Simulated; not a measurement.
# Electron–phonon scattering in MnSe (Fm-3m), part 4 of 5

Question: is the lattice of MnSe (Fm-3m) stable, and if so, what are its coupling constant and resistivity?

DFT PBEsol, scalar-relativistic, plane waves, PAW; PAW set soft_1.

So far, resistivity at 300 K (μΩ cm): step 5 (electron–phonon run: q 2×2×2, k 6×6×6, scattering 8×8×8) 18.6; step 6 (k-mesh 8×8×8, scattering mesh 12×12×12) 21.2; step 7 (cutoff 700 eV) 18.7. Also log mean phonon energy ħω_log, spin up (meV): step 5 13.1; step 6 11.3; step 7 13.0. The relaxed cell has a = 5.223 Å (conventional setting).

### Step 8. Electron–phonon run: q 3×3×3, k 9×9×9, scattering 16×16×16

The next rung changes the q mesh, which sets the reach of the force constants and couplings; the k mesh of the density and its response; the scattering mesh, which samples the Fermi surface.

input.yaml reads:

```yaml
crystal:
  lattice:
    - [0.0, 2.6117110504, 2.6117110504]
    - [2.6117110504, 0.0, 2.6117110504]
    - [2.6117110504, 2.6117110504, 0.0]
  atoms:
    - { symbol: Mn, position: [0.0, 0.0, 0.0], spin: 4.28 }
    - { symbol: Se, position: [0.5, 0.5, 0.5] }
kpoints:
  mp_grid: { grid: [9, 9, 9] }
hamiltonian:
  xc: pbesol
  pseudopotentials: { kind: paw, paw: { folder: soft_1 }, xc_functional: pbe }
scf:
  occupations: { method: gaussian, width: 0.15 }
output:
  eigenvalues: true
  populations: true
magnetization:
  spin_polarized: true
phonons:
  method: dfpt
  qmesh: [3, 3, 3]
  temperatures: { t_max: 1000, t_step: 50 }
  qpath:
    path:
      - [[0.0, 0.0, 0.0], [0.5, 0.0, 0.5], [0.625, 0.25, 0.625]]
      - [[0.375, 0.375, 0.75], [0.0, 0.0, 0.0], [0.5, 0.5, 0.5], [0.5, 0.25, 0.75], [0.5, 0.0, 0.5]]
    npoints: 10
  electrical_resistivity:
    mesh: [16, 16, 16]
    temperatures: [20.0, 50.0, 77.0, 100.0, 150.0, 200.0, 300.0, 400.0, 600.0, 800.0]
```

On the command line:

```sh
$ dft run input.yaml --threads 4 --pin off --max-ram 12288MiB --backend cpu --events-out ev --progress --plain --runs-dir out
```

Numbers of over 12 decimals in the logs are rounded to 6 here.

The program printed:

```text
[...]
Crystal: 2 atoms, lattice volume = 35.629 Å³
Basis set: ecut = 420 eV, 725 PW (Γ), exchange–correlation on 50×50×50 points (8 copies of the dense FFT grid, shifted against one another)
Bands: 22, of which v1, the nominal top of the filled ones, is band 16 counted from 1 (15 counted from 0)
Symmetry: 48 space group operations
[...]
k-points: 35 of 729
[...]
Starting moments: Σ|m| = 4.28 μB on 1 of 2 sites
[...]
SCF 1 converged in 12 iterations: F = -9293.441930 eV  dr2 = 2.96e-11
[...]
SCF iter   5: F=-9293.441930 eV  HF=-9293.441930 eV  |F-HF|=0.00e0  |Δ(HF+E_count)|=  1.82e-12  Δρ=3.38e-8 (↑3.32e-8 ↓3.38e-8)  dr2=1.88e-13  dr2_m=3.29e-13  M=4.336 μB ∫|m|=4.340 μB  ethr=1.00e-12  ⟨swp⟩=3.4  Hψ=5711  notcnv=0
SCF 2 converged in 5 iterations: F = -9293.441930 eV  dr2 = 1.88e-13
[...]
SCF iter   2: F=-9293.441930 eV  HF=-9293.441930 eV  |F-HF|=7.28e-12  |Δ(HF+E_count)|=  3.82e-10  Δρ=1.36e-7 (↑2.73e-8 ↓1.36e-7)  dr2=8.19e-12  dr2_m=1.50e-12  M=4.336 μB ∫|m|=4.340 μB  ethr=1.00e-12  ⟨swp⟩=2.8  Hψ=6478  notcnv=0
SCF 3 converged in 2 iterations: F = -9293.441930 eV  dr2 = 8.19e-12
[...]
SCF iter   5: F=-9293.441930 eV  HF=-9293.441930 eV  |F-HF|=1.82e-12  |Δ(HF+E_count)|=  1.82e-12  Δρ=3.39e-8 (↑3.36e-8 ↓3.39e-8)  dr2=1.89e-13  dr2_m=3.35e-13  M=4.336 μB ∫|m|=4.340 μB  ethr=1.00e-12  ⟨swp⟩=1.0  Hψ=3363  notcnv=0
SCF 4 converged in 5 iterations: F = -9293.441930 eV  dr2 = 1.89e-13
[...]
SCF converged after 5 iterations
Magnetization: 4.3363 μB (17.6682 up, 13.3318 down)
Absolute magnetization: 4.3382 μB (∫|ρ↑−ρ↓|, with the PAW one-centre terms)
[...]
Per-site moments (μB) at R_I (Å): [(3.927680, 1.07733080829), (0.080966, 1.07733080829)]
Free energy (F): -9293.441930 eV
[...]
Internal energy: -9293.426380 eV  (E = F + TS)
E sigma→0 (E₀):  -9293.434155 eV
Entropy (-TS):   -0.015550 eV (-7.775 meV/atom)
Fermi energy:    12.678746 eV
[...]
--- Band table (eV; the first three rows and the last of 70) ---
  k-point 0 ↑: bands = [... 12 lower, 9.2989, 9.3985, 9.3985, 11.1193, 11.1193, 11.1193, 14.5625, 21.3086, ... 2 higher]
  k-point 1 ↑: bands = [... 12 lower, 9.0216, 9.3748, 9.3748, 10.4551, 11.5453, 11.5453, 15.4898, 20.1085, ... 2 higher]
  k-point 2 ↑: bands = [... 12 lower, 8.4344, 9.5275, 9.5275, 10.0965, 12.3177, 12.3177, 16.3391, 19.7884, ... 2 higher]
  k-point 34 ↓: bands = [... 12 lower, 8.4469, 13.2173, 13.4485, 13.6529, 13.8980, 14.0730, 18.3770, 19.8466, ... 2 higher]
[...]
ASR residual: 5.652e-6 → 0.000e0 eV/Å²; symmetrization residual: 3.188e-7 eV/Å²
  ASR residual per site (eV/Å²): 1.43e-6 5.65e-6
  Γ frequencies (cm⁻¹): 0.00 0.00 0.00 192.82 192.82 192.82
--- Phonons (arbitrary-q DFPT): 4 irreducible q on the 3×3×3 mesh ---
[...]
interpolated dispersion: 62 rows × 6 modes
[...]
--- Electrical resistivity: potentials and phonons of a 3×3×3 supercell ---
[...]
at the Fermi level of each mesh (of a tensor a third of its trace):
[...]
16×16×16     up              0.4559              4.7006    0.5026    0.5278          12.607
       16×16×16   down              0.7278              3.1829    0.4714    0.5774          14.045
          8×8×8     up              0.4716              4.6044    0.5051    0.5365          12.815
          8×8×8   down              0.6888              3.1187    0.4331    0.5419          14.570
          4×4×4     up              0.3397              3.4426    0.3328    0.4479          13.056
          4×4×4   down              0.5708              2.6338    0.3076    0.3919          15.191
  resistivity on the deck's mesh, µΩ·cm:
[...]
20.00     4.3745e-2              no     4.3745e-2     4.3745e-2     4.3745e-2       7.3036e-2         5.3824e-2
     50.00      1.1364e0             yes      1.1364e0      1.1364e0      1.1364e0        1.4157e0          1.1932e0
     77.00      3.0743e0              no      3.0743e0      3.0743e0      3.0743e0        3.3996e0          3.0057e0
    100.00      4.9002e0              no      4.9002e0      4.9002e0      4.9002e0        5.1797e0          4.6575e0
    150.00      8.7588e0              no      8.7588e0      8.7588e0      8.7588e0        8.9667e0          8.1449e0
    200.00      1.2420e1              no      1.2420e1      1.2420e1      1.2420e1        1.2623e1          1.1475e1
    300.00      1.9464e1              no      1.9464e1      1.9464e1      1.9464e1        1.9737e1          1.7912e1
    400.00      2.6356e1              no      2.6356e1      2.6356e1      2.6356e1        2.6750e1          2.4222e1
    600.00      3.9971e1              no      3.9971e1      3.9971e1      3.9971e1        4.0735e1          3.6694e1
    800.00      5.3491e1              no      5.3491e1      5.3491e1      5.3491e1        5.4822e1          4.9075e1
[...]
vibrations of 27 cells: unjudged by the run; compare a larger repeat
[...]
--- Löwdin populations: 2 sites ---
  site symbol       q [e]    m [muB]
     0     Mn     14.1294     4.1617
     1     Se     16.6989     0.1474
  spilling = 0.005539 (of n_electrons = 31.000000)
```

Run time: 2.4 min. Hardware: 4 threads of Intel Xeon 6975P-C (Granite Rapids), shared host; peak memory 1.8 GiB; 8.5 min of CPU time.

Numbers from this step:

| Quantity | Value |
| --- | --- |
| magnetization | 4.336 μB |
| absolute magnetization | 4.338 μB |
| site moments | 3.928, 0.08097 μB |
| zero point energy | 0.05081 eV/cell |
| highest frequency, solved or plainly interpolated | 205.2 cm⁻¹ |
| Debye temperature (second moment) | 269 K |
| resistivity at 300 K | 19.46 μΩ cm |
| resistivity times mean free path | 10.01, 10.01, 10.01 × 10⁻¹⁶ Ω m² (xx, yy, zz) |
| coupling λ by branch | 0.091, 0.115, 0.117, 0.0719, 0.0488, 0.0395 (branches by rank of frequency) |
| coupling constant λ, spin up | 0.5026 |
| coupling constant λ, spin down | 0.4714 |
| log mean phonon energy ħω_log, spin up | 12.61 meV |
| log mean phonon energy ħω_log, spin down | 14.04 meV |
| density of states at the Fermi level, spin up | 0.4559 states/eV a spin and cell |
| density of states at the Fermi level, spin down | 0.7278 states/eV a spin and cell |
| transport coupling constant λ_tr, spin up | 0.5278, 0.5278, 0.5278 (xx, yy, zz) |

Resistivity, by row:

```tsv
T (K)	ρ_xx (μΩ cm)	ρ_yy	ρ_zz	ρ by Ziman's lowest order, mean	ρ by relaxation times, mean	within 2 % of the coarser mesh
20	0.04375	0.04375	0.04375	0.07304	0.05382	no
50	1.136	1.136	1.136	1.416	1.193	yes
77	3.074	3.074	3.074	3.4	3.006	no
100	4.9	4.9	4.9	5.18	4.658	no
150	8.759	8.759	8.759	8.967	8.145	no
200	12.42	12.42	12.42	12.62	11.48	no
300	19.46	19.46	19.46	19.74	17.91	no
400	26.36	26.36	26.36	26.75	24.22	no
600	39.97	39.97	39.97	40.73	36.69	no
800	53.49	53.49	53.49	54.82	49.07	no
```

By its own test the run is not converged in the mesh. λ = 0.483 and 19.5 μΩ cm at 300 K, against 0.502 and 21.2 in the run with q 2×2×2, k 8×8×8, scattering 12×12×12 (-3.8 % and -8.3 %). By the run's own test λ of one spin channel moves by 8 % between its two finest scattering meshes.

[end of part 4 of 5]

[Logs are printed without paths, hosts, clocks, repeated set-up lines and the standing remarks that a program may print on its own settings, such as how far it seeks lower states.]

[Hosts, paths, dates, database ids (printed as entryN), source tags and the programs' standing remarks are cut or masked in the printed files.]
